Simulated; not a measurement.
Records of electronic-structure calculations.

**Alpha-Ga2S3 ferroelectric layer monolayer in a perpendicular field**

The cell holds 5 atoms: 3 S and 2 Ga. Its edges and angles: a = 3.552 Å, b = 3.552 Å, c = 23.869 Å, α = 90.0°, β = 90.0°, γ = 120.0°. Vacuum lies along c.

- method: plane-wave DFT, LDA, built-in PAW (and 4 further levels or steps)
- program: unnamed code
- settings of one run: cutoff 420 eV, 18×18×1 k-mesh, smearing width 0.05 eV, 1 layers, stack alpha-Ga2S3 ferroelectric layer monolayer, PAW set soft 2
- cost: 13 runs, 4.7 min in all on 4 threads of Arm Neoverse V2, shared host (the runs of this entry)
- notes: The program’s warnings: xc potential rough in thin density. Semilocal functionals give gaps that are too small, and excitons are not included. The field series itself is without spin-orbit coupling.
- gap without field: 1.69 eV
- ionisation energy, upper face: 6.92 eV
- electron affinity, upper face: 5.23 eV
- step between the vacuum levels: 1.51 eV
- equivalent conductor thickness, atoms held: 7.48 Å
- equivalent conductor thickness, atoms relaxed: 7.70 Å
- largest split over 2k that stays linear in k at 0 V/Å: 0.0832 eV Å
- largest split over 2k that stays linear in k at 0.1 V/Å: 0.0832 eV Å

The induced dipole equals that of a perfect conductor 7.48 Å thick, while the outer atoms lie 5.87 Å apart; an out-of-plane ε follows only once a thickness t is chosen, by 1 − 1/ε = 7.48 Å / t. The two faces differ: the vacuum level above lies 1.51 eV higher than the one below.

[Hosts, paths, dates, database ids (printed as entryN), source tags and the programs' standing remarks are cut or masked in the printed files.]

[Maps of the electrostatic potential energy from the program leave out the sawtooth potential of an applied field or a dipole correction, so their vacuum need not be flat; planar profiles and work functions include it.]
